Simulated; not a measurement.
# H-terminated Si(111) with 2 oxygen atoms in back bonds of a 2×2 cell: bands and core levels, part 2 of 4

Aim: core-level components, unfolded bands and work function of H-terminated Si(111) with 2 oxygen atoms in back bonds of a 2×2 cell.

DFT, PBE, plane-wave PAW, scalar-relativistic; PAW set soft_1.

So far, gap on the k-mesh (eV): step 2 (relaxation) 1.10.

### 3. Layer-resolved bands, DOS and potential

This is the main run. States are solved along the surface zone's path and weighed by where they lie along the normal, since photoemission sees the top layers. The cell holds 4 small cells, so the bands are unfolded.

The input, input.yaml:

```yaml
crystal:
  lattice:
    - [7.6791796437, 0.0, 0.0]
    - [3.8395898218, 6.6503646517, 0.0]
    - [0.0, 0.0, 24.4837769138]
  atoms:
    - { symbol: H, position: [0.1756984466, -0.0878492233, 0.7206610724] }
    - { symbol: H, position: [0.4789146164, 0.0064209958, 0.6943592672] }
    - { symbol: H, position: [0.0022786516, 0.4988606742, 0.6912152865] }
    - { symbol: H, position: [0.4789146164, 0.5146643879, 0.6943592672] }
    - { symbol: Si, position: [0.0796196049, -0.0398098024, 0.6657403399] }
    - { symbol: Si, position: [0.4869137987, 0.004404908, 0.6330353837] }
    - { symbol: Si, position: [0.0006670968, 0.4996664516, 0.6299806186] }
    - { symbol: Si, position: [0.4869137987, 0.5086812933, 0.6330353837] }
    - { symbol: O, position: [0.9263136387, 0.2000643054, 0.659919218] }
    - { symbol: O, position: [0.9263136387, 0.8736220559, 0.659919218] }
    - { symbol: Si, position: [0.8193264846, 0.3540436491, 0.6065095014] }
    - { symbol: Si, position: [0.33112274, 0.33443863, 0.599928688] }
    - { symbol: Si, position: [0.8193264846, 0.8266298663, 0.6065095014] }
    - { symbol: Si, position: [0.3286663254, 0.8356668373, 0.599758322] }
    - { symbol: Si, position: [0.8343986472, 0.3244708465, 0.50885105] }
    - { symbol: Si, position: [0.3318263432, 0.3340868284, 0.5046065671] }
    - { symbol: Si, position: [0.8343986472, 0.8411305063, 0.50885105] }
    - { symbol: Si, position: [0.3313900006, 0.8343049997, 0.5044295824] }
    - { symbol: Si, position: [0.1639242222, 0.1678059992, 0.4734818078] }
    - { symbol: Si, position: [0.6646677002, 0.1676661499, 0.4729633176] }
    - { symbol: Si, position: [0.1639242222, 0.6682697786, 0.4734818078] }
    - { symbol: Si, position: [0.6714955991, 0.6642522005, 0.4763180159] }
    - { symbol: Si, position: [0.166666667, 0.1666666665, 0.377546039] }
    - { symbol: Si, position: [0.666666667, 0.1666666665, 0.377546039] }
    - { symbol: Si, position: [0.166666667, 0.6666666665, 0.377546039] }
    - { symbol: Si, position: [0.666666667, 0.6666666665, 0.377546039] }
    - { symbol: Si, position: [0.0, 0.0, 0.345534924] }
    - { symbol: Si, position: [0.5, 0.0, 0.345534924] }
    - { symbol: Si, position: [0.0, 0.5, 0.345534924] }
    - { symbol: Si, position: [0.5, 0.5, 0.345534924] }
    - { symbol: H, position: [0.0, 0.0, 0.285903602] }
    - { symbol: H, position: [0.5, 0.0, 0.285903602] }
    - { symbol: H, position: [0.0, 0.5, 0.285903602] }
    - { symbol: H, position: [0.5, 0.5, 0.285903602] }
kpoints:
  mp_grid: { grid: [3, 3, 1] }
scf:
  occupations: { method: fermi_dirac, width: 0.02 }
  n_extra_bands: 36
hamiltonian:
  xc: pbe
  pseudopotentials: { kind: paw, paw: { folder: soft_1 } }
output:
  forces: true
  write_potential: true
  volumetric_format: []
  dos:
    projected:
      site_lists:
        adsorbate: [0, 8, 9, 1, 2, 3]
        layer_1: [4, 5, 6, 7]
        layer_2: [10, 11, 12, 13]
        layer_3: [14, 15, 16, 17]
        middle: [18, 19, 20, 21]
        other_layers: [22, 23, 24, 25, 26, 27, 28, 29, 30, 31, 32, 33]
    de: 0.05
    e_range: [-30, 12]
    method: { smearing: { sigma: 0.12, scheme: gaussian } }
  eigenstates:
    kpoints:
      - [0.33333333, -0.33333333, 0.0]
      - [0.25, -0.375, 0.0]
      - [0.16666667, -0.41666667, 0.0]
      - [0.08333333, -0.45833333, 0.0]
      - [0.0, 0.5, 0.0]
      - [-0.08333333, 0.45833333, 0.0]
      # [... 29 more points ...]
      - [0.25, 0.5, 0.0]
      - [0.29166667, -0.41666667, 0.0]
    e_range: [-8.0, 6.0]
    unfold:
      supercell_matrix: [[2, 0, 0], [0, 2, 0], [0, 0, 1]]
      layers:
        axis: 3
        edges: [0.12253, 0.373014, 0.415833, 0.590732, 0.633212, 0.884032]
efield:
  axis: 3
  dipole_correction: true
```

On the command line:

```
$ dft run input.yaml --threads 4 --pin off --max-ram 11264MiB --backend cpu --events-out ev --progress --plain --runs-dir out
```

Numbers of over 12 decimals in the logs are rounded to 6 here.

Log:

```text
[...]
Crystal: 34 atoms, lattice volume = 1250.370 Å³
Basis set: ecut = 420 eV, 24399 PW (Γ), exchange–correlation on 108×108×360 points (8 copies of the dense FFT grid, shifted against one another)
Bands: 94, of which v1, the nominal top of the filled ones, is band 58 counted from 1 (57 counted from 0)
Symmetry: 2 space group operations
[...]
k-points: 4 of 9 (time reversal used)
[...]
SCF iter   1: F=—  HF=-16528.953790 eV  |F-HF|=—  |Δ(HF+E_count)|=         —  Δρ=4.96e-2  dr2=2.90e1  ethr=3.10e-3  p=-0.000 e·Å  D=-1.45e-7 V/Å  ΔV_dip=0.00 eV  dr2_dipole=1.56e-1  V_vac-E_F(+/−)=6.38/6.38 eV  ⟨swp⟩=9.0  Hψ=2366  notcnv=0  defer=65
[...]
SCF iter  11: F=-16520.777265 eV  HF=-16520.777265 eV  |F-HF|=5.35e-10  |Δ(HF+E_count)|=   1.98e-7  Δρ=1.17e-6  dr2=3.37e-8  ethr=8.62e-11  p=-0.114 e·Å  D=-1.65e-2 V/Å  ΔV_dip=0.40 eV  dr2_dipole=4.91e-10  V_vac-E_F(+/−)=4.54/4.13 eV  ⟨swp⟩=27.5  Hψ=4517  notcnv=0
SCF 1 converged in 11 iterations: F = -16520.777265 eV  dr2 = 3.37e-8
[...]
NSCF: frozen V_eff on 37 k-points
efield: sawtooth ramp at fractional position 0.9533 (kept from the solve that this one continues, or follows in the run), width 0.1000; the density the first Hamiltonian is built on has a dipole p = -0.114 e·Å; the dipole correction subtracts the counter field D = -1.65e-2 V/Å, which shifts the + side's vacuum level by +0.40 eV against the − side's; the planar-averaged density in the ramp window peaks in size at 2.5e-6 e/Å³
[...]
SCF converged after 11 iterations
Free energy (F): -16520.777265 eV
[...]
Internal energy: -16520.777265 eV  (E = F + TS)
E sigma→0 (E₀):  -16520.777265 eV
Fermi energy:    0.108091 eV
Dipole field:    D = -0.016442 V/Å  (p = -0.113613 e·Å, saw-weighted, corrected)
Work function:   Φ+ = 4.5350 eV   Φ− = 4.1325 eV
[...]
--- Forces (eV/Å), atoms counted from 1 ---
  atom   1  H      0.00886929    -0.00512068     0.01021789
  atom   2  H      0.00110336    -0.00269668     0.00252592
  atom   3  H     -0.00550296     0.00317714     0.00238335
  atom   4  H      0.00288708     0.00039280     0.00252592
  atom   5  Si    -0.02042078     0.01178994    -0.01974023
  atom   6  Si     0.00225564     0.01050004    -0.00355044
  atom   7  Si     0.00492994    -0.00284630     0.00161732
  atom   8  Si    -0.00796548    -0.00720346    -0.00355044
  atom   9  O      0.00680661    -0.00496783    -0.00976909
  atom  10  O      0.00770557    -0.00341079    -0.00976909
  atom  11  Si    -0.00334011    -0.00855080     0.00697260
  atom  12  Si    -0.00508250     0.00293438    -0.00568400
  atom  13  Si     0.00573515     0.00716802     0.00697260
  atom  14  Si    -0.00011146     0.00006435     0.01767129
  atom  15  Si    -0.00141745     0.00062748     0.00916321
  atom  16  Si     0.00144030    -0.00083156    -0.00008798
  atom  17  Si    -0.00125213     0.00091381     0.00916321
  atom  18  Si    -0.00001948     0.00001125    -0.00235320
  atom  19  Si     0.00035655     0.00487855    -0.00415654
  atom  20  Si     0.00493931    -0.00285171    -0.00404464
  atom  21  Si    -0.00404667    -0.00274806    -0.00415654
  atom  22  Si     0.00355137    -0.00205038    -0.00654587
  atom  23  Si    -0.06787651     0.03233799    -0.17204836
  atom  24  Si     0.02654294    -0.01532458    -0.25058469
  atom  25  Si    -0.06194378     0.04261379    -0.17204836
  atom  26  Si     0.10835563    -0.06255915     0.28158653
  atom  27  Si    -0.00131321     0.00075818     0.80840934
  atom  28  Si     0.02422253     0.05104002     0.89297309
  atom  29  Si     0.01301345    -0.00751332     0.81283727
  atom  30  Si    -0.03209069    -0.04649734     0.89297309
  atom  31  H      0.00023469    -0.00013550    -0.77539358
  atom  32  H     -0.01885056    -0.02798443    -0.76916359
  atom  33  H     -0.00651406     0.00376089    -0.77629398
  atom  34  H      0.01480994     0.03031728    -0.76916359
  max |Σ_I F_I| component: 1.12e-4 eV/Å
--- Band table (eV) ---
  k-point 0: bands = [... 54 lower, -1.0505, -0.6967, -0.5470, -0.4434, 0.6595, 0.7995, 0.8442, 0.9977, ... 32 higher]
  k-point 1: bands = [... 54 lower, -1.5922, -1.3428, -1.0904, -0.8155, 0.8733, 1.2331, 1.4994, 1.6452, ... 32 higher]
  k-point 2: bands = [... 54 lower, -1.4424, -1.2746, -1.0657, -0.7891, 0.8571, 1.1465, 1.5560, 1.7054, ... 32 higher]
  k-point 3: bands = [... 54 lower, -1.7257, -1.6695, -1.2810, -1.1963, 1.4238, 1.6515, 2.0247, 2.1614, ... 32 higher]
```

Wall time 5.3 min (4 threads of Arm Neoverse V1, shared host); peak memory 4.5 GiB.

Numbers from this step:

```yaml
fermi_energy: 0.1081 eV
zero_of_energy: valence-band maximum
share_of_occupied_states_in_no_projected_shell: 0.0129 of the occupied states in the window
```

A(k,E), total over k along the path and E. Zero: valence-band maximum.

Ten even steps from '0' (0.12 eV⁻¹) to '9' (4.48 eV⁻¹), each cell a mean:
```
445666567755555586433222123544
344689976775446996554433223543
112346777689999865333333445421
222223456778987543332222356322
544444445676556543343222343345
222221111224543333334544442232
000000000011211112333344421000
000000000000000000011222100000
000000000001110000000000000000
000000000135664211000000000000
000001124567777544322111000000
011112345676457764443333321110
222223454542113444444444443222
334456544311001233334444454433
344555443211111124322222345544
555544433222222223333333334555
554432221111111122334444433455
322223211111111112221111111223
222222222211111122223211111122
122332222111111111222222222221
223212222111111111212233332222
221222111111111110112212111122
```
Columns: k along the path (Å⁻¹) from 0 to 2.58; rows upwards: E (eV) from -7.15 to 5.14.

A(k,E), top over k along the path and E. Zero: valence-band maximum.

Values in eV⁻¹, 12 rows by 16 columns, each cell a mean:
```
0.461 0.404 0.415 0.464 0.640 0.648 0.649 0.647 0.662 0.559 0.388 0.290 0.242 0.238 0.393 0.453
0.202 0.258 0.300 0.343 0.363 0.422 0.465 0.460 0.393 0.289 0.231 0.265 0.286 0.334 0.276 0.206
0.264 0.231 0.215 0.211 0.229 0.245 0.236 0.230 0.196 0.189 0.205 0.174 0.159 0.173 0.201 0.257
0.085 0.075 0.068 0.068 0.077 0.108 0.141 0.132 0.113 0.119 0.127 0.149 0.156 0.122 0.097 0.087
0.025 0.026 0.025 0.026 0.032 0.046 0.070 0.061 0.043 0.039 0.038 0.040 0.043 0.031 0.024 0.025
0.113 0.099 0.104 0.124 0.165 0.210 0.247 0.235 0.202 0.174 0.149 0.115 0.096 0.088 0.086 0.106
0.178 0.176 0.185 0.224 0.264 0.297 0.282 0.290 0.275 0.241 0.215 0.218 0.227 0.217 0.184 0.180
0.339 0.389 0.407 0.363 0.295 0.213 0.173 0.182 0.227 0.240 0.243 0.218 0.194 0.248 0.364 0.350
0.433 0.400 0.382 0.384 0.412 0.426 0.438 0.425 0.391 0.387 0.393 0.466 0.523 0.500 0.421 0.424
0.431 0.437 0.431 0.416 0.410 0.448 0.473 0.482 0.505 0.506 0.521 0.484 0.453 0.443 0.434 0.431
0.324 0.329 0.364 0.407 0.396 0.348 0.319 0.318 0.333 0.366 0.354 0.327 0.317 0.321 0.328 0.324
0.239 0.228 0.233 0.240 0.248 0.259 0.259 0.258 0.230 0.191 0.168 0.158 0.153 0.149 0.193 0.240
```
Columns: k along the path (Å⁻¹) from 0 to 2.58; rows upwards: E (eV) from -7.15 to 5.14.

A(k,E), middle over k along the path and E. Zero: valence-band maximum.

Values in eV⁻¹, 12 rows by 16 columns, each cell a mean:
```
0.60 0.94 1.29 1.18 1.08 0.86 0.49 0.59 1.14 0.78 0.66 0.59 0.50 0.36 0.68 0.65
0.30 0.51 0.88 1.25 1.27 1.36 1.50 1.53 1.24 0.87 0.64 0.67 0.72 0.90 0.81 0.31
0.93 0.87 0.84 0.85 1.01 1.28 1.24 1.26 0.97 0.72 0.79 0.60 0.52 0.80 0.90 0.93
0.31 0.27 0.22 0.21 0.21 0.26 0.53 0.39 0.35 0.57 0.67 0.86 0.97 0.72 0.37 0.32
0.06 0.06 0.06 0.07 0.09 0.16 0.32 0.24 0.14 0.12 0.16 0.22 0.22 0.10 0.06 0.06
0.11 0.11 0.14 0.22 0.46 0.91 1.38 1.20 0.68 0.47 0.33 0.24 0.19 0.13 0.11 0.11
0.39 0.43 0.49 0.76 1.04 1.18 0.76 0.97 1.17 0.96 0.84 0.75 0.73 0.62 0.43 0.39
0.77 0.82 0.99 0.94 0.80 0.36 0.16 0.19 0.56 0.65 0.77 0.95 1.02 1.02 0.89 0.78
0.58 0.69 0.62 0.55 0.47 0.27 0.25 0.25 0.33 0.54 0.40 0.35 0.35 0.48 0.67 0.58
0.59 0.43 0.45 0.48 0.22 0.17 0.16 0.16 0.18 0.34 0.46 0.22 0.17 0.19 0.33 0.58
0.35 0.46 0.44 0.25 0.20 0.17 0.17 0.17 0.18 0.22 0.38 0.47 0.34 0.34 0.37 0.36
0.48 0.40 0.38 0.32 0.28 0.29 0.30 0.30 0.28 0.29 0.35 0.46 0.52 0.48 0.45 0.49
```
Columns: k along the path (Å⁻¹) from 0 to 2.58; rows upwards: E (eV) from -7.15 to 5.14.

A(k,E), bottom over k along the path and E. Zero: valence-band maximum.

Ten even steps from '0' (0.02 eV⁻¹) to '9' (1.49 eV⁻¹), each cell a mean:
```
333455566522222366433211112443
333467765775446986543322112433
111234566579999743222222334311
111111235666765422221111234211
322222223454344432222111232123
111110000012332122223333321111
000000000000100001122222210000
000000000000000000001111000000
000000000001110000000000000000
000000000135653210000000000000
000000012455555432211000000000
000001234443224543332222100000
111111343320001332233333321111
222234423200000132112222333222
223443232100000013211111223322
556433321111111112332222223555
443332110000000001123344433444
110001100000000000110000000011
000011111111011111111000000000
000121111111111111122100000000
222111111111111111111222222222
100111000000100000011111111111
```
Columns: k along the path (Å⁻¹) from 0 to 2.58; rows upwards: E (eV) from -7.15 to 5.14.

Peaks of A(k,E) at the labelled points: for each region the eleven nearest the zero at most, each over 6 % of that point's highest, less those above the energy where the solved bands run out; weight and spread sum the levels within three half widths or 0.3 eV, so near peaks share levels. Peaks of the spectral function, the first 40 of 125 rows:

```
point  weight on  E (eV)  A (1/eV)  weight near the peak  rms spread of levels (eV)
    K      total   -5.63     1.128                     1                      0.297
    K      total   -5.23     1.131                  1.31                      0.366
    K      total   -4.37      2.41                 2.709                      0.282
    K      total   -3.89     2.806                 3.531                      0.373
    K      total   -3.45     2.498                  3.19                      0.335
    K      total   -2.93     1.785                 2.837                      0.402
    K      total   -2.43     1.854                 2.231                      0.326
    K      total   -2.13     1.805                  1.81                      0.253
    K      total   -0.79     0.648                 0.428                       0.21
    K      total    2.63     2.922                 2.605                      0.238
    K      total    4.65      2.75                 2.791                      0.235
    K        top   -5.63     0.396                 0.373                      0.298
    K        top   -5.03     0.438                 0.598                      0.402
    K        top   -4.49     0.483                 0.589                      0.366
    K        top   -3.95     0.376                 0.585                      0.409
    K        top   -3.49     0.547                 0.626                      0.328
    K        top   -2.09     0.261                 0.213                      0.253
    K        top   -1.25     0.162                 0.241                      0.372
    K        top   -0.79     0.244                 0.178                        0.2
    K        top    2.63     0.419                 0.344                      0.223
    K        top    3.41     0.184                 0.144                      0.306
    K        top    4.65       0.6                 0.669                      0.257
    K     middle   -6.57     0.857                 0.538                      0.127
    K     middle   -5.61     0.392                 0.372                      0.293
    K     middle   -5.27     0.404                 0.396                      0.334
    K     middle   -4.37     1.121                 0.834                      0.202
    K     middle   -3.31     0.686                 0.688                      0.327
    K     middle   -2.41     0.923                 1.086                      0.307
    K     middle   -2.13     0.913                 0.986                      0.255
    K     middle   -0.77     0.196                  0.11                       0.21
    K     middle    1.93     0.625                  0.66                      0.274
    K     middle    2.61     1.449                 1.281                      0.231
    K     middle    4.67     0.832                 0.793                      0.218
    K     bottom   -6.57     0.583                 0.362                       0.04
    K     bottom   -3.89     1.185                 1.172                      0.298
    K     bottom   -2.45      0.39                 0.371                      0.286
    K     bottom    2.65     0.564                 0.512                      0.236
    K     bottom    4.65     0.798                 0.783                      0.223
    Γ      total   -5.83     1.171                 0.815                      0.132
    Γ      total   -5.13     0.948                 0.869                      0.184
```

The DOS has structure finer than the step of the table below, so its rows give means over 1 eV, whole bins alone (the curve runs from -22.4 to 4.93 eV). Peaks (eV: height): total -2.5: 20.6, 2.7: 20.7, 3.1: 20.6, 4.3: 31.2; Si 3p -2.5: 17.5, -1.3: 15.7, 4.0: 14.6, 4.3: 16.2; Si 3s -10.6: 5.63, -10.3: 6.11, -9.7: 7.01, -9.4: 8.11; O 2p -5.7: 2.38, -5.1: 2.65, -4.5: 2.37, -4.2: 4.27; H 1s -5.2: 1.37, -4.0: 3.00, -3.6: 2.90, -2.7: 1.93.

DOS against E, zero at the valence-band maximum; means over each step; values in states/eV/cell:

```
E (eV)   total    Si 3p    Si 3s     O 2p     H 1s     O 2s
   -21    1.01    0.139    0.149   0.0151  0.00209    0.695
   -20    2.95    0.459    0.250   0.0328  0.00250     2.19
   -19  0.0386  0.00636  0.00203   3.5e-4   8.7e-6   0.0296
   -18       0        0        0        0        0        0
   -17       0        0        0        0        0        0
   -16       0        0        0        0        0        0
   -15       0        0        0        0        0        0
   -14       0        0        0        0        0        0
   -13       0        0        0        0        0        0
   -12   0.120  0.00663    0.108  0.00127  0.00248   1.1e-4
   -11    4.01    0.632     2.99    0.234    0.111  0.00802
   -10    7.63     1.63     5.07    0.560    0.268   0.0267
    -9    8.76     2.25     5.62    0.444    0.345   0.0304
    -8    6.02     1.71     3.26    0.465    0.483   0.0424
    -7    8.27     3.29     3.44    0.771    0.641   0.0286
    -6    9.46     4.21     3.04     1.19    0.841   0.0556
    -5    8.10     3.53     1.58     1.84    0.980   0.0633
    -4    14.3     8.85     1.07     2.14     2.01   0.0373
    -3    15.8     12.1    0.855     1.14     1.52   0.0252
    -2    16.6     14.5    0.685    0.563    0.632   0.0149
    -1    10.9     9.40    0.267    0.577    0.387   0.0280
     0    2.04     1.72   0.0396    0.196   0.0106  0.00832
     1    2.23     1.30    0.539   0.0199   0.0475  0.00869
     2    10.5     5.91     2.42    0.167    0.361   0.0577
     3    17.7     10.1     3.03    0.121    0.855   0.0695
     4    23.4     12.9     2.65    0.131     1.05   0.0681
```

(Part 2 of 4 ends here.)

[Logs are printed without paths, hosts, clocks, repeated set-up lines and the standing remarks that a program may print on its own settings, such as how far it seeks lower states.]

[Hosts, paths, dates, database ids (printed as entryN), source tags and the programs' standing remarks are cut or masked in the printed files.]

[Maps of the electrostatic potential energy from the program leave out the sawtooth potential of an applied field or a dipole correction, so their vacuum need not be flat; work functions include it.]
